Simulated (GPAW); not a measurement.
KBr (honeycomb monolayer), treated twice.

The cell holds 2 atoms: 1 K and 1 Br. Cell: a = 5.429 Å, b = 5.429 Å, c = 11.400 Å, α = 90.0°, β = 90.0°, γ = 120.0°. Vacuum lies along c.

```xyz
2
Lattice="5.4286 0.0000 0.0000 -2.7143 4.7013 0.0000 0.0000 0.0000 11.4000" Properties=species:S:1:pos:R:3
K     0.0000    3.1342    5.6997
Br    2.7143    1.5671    5.6997
```

The structure was relaxed with PBE. The runs that relaxed it are not among those shown.

The first (GPAW, one-shot HSE06 on PBE, PAW, 6×6×1 mesh, static) moved the gap on the mesh from 4.34 eV to 5.42 eV.

Q: What gap does the second give (GPAW, one-shot Hartree-Fock on PBE, PAW, 6×6×1 mesh, static)?

10.84 eV, that is +5.41 eV from the first. Without screening, exchange opens the gap far too much.

Wall times in the study that this comes from, which may hold more runs than are used here (GPAW, KBr, 2 atoms, k-mesh 6×6×1, cutoff 450 eV), all on 8 MPI ranks of Arm Neoverse N1, shared host:

| run | level | wall time |
| --- | --- | --- |
| SCF | PBE | 12 s |
| hybrid levels | HSE06 on PBE | 5 s |
| hybrid levels | Hartree-Fock on PBE | 5.3 s |

Each time is that of one step. Some steps read the files of earlier runs, which need not all be listed here.

[Paths, hosts, dates, memory and timing lines, banners, echoed tables and standing remarks are left out of the program output.]

[Logs are printed without paths, hosts, clocks, repeated set-up lines and the standing remarks that a program may print on its own settings, such as how far it seeks lower states.]

[Runs of the session that timed out or met a known fault of the program may be left out.]

[Hosts, paths, dates, database ids (printed as entryN), source tags and the programs' standing remarks are cut or masked in the printed files.]
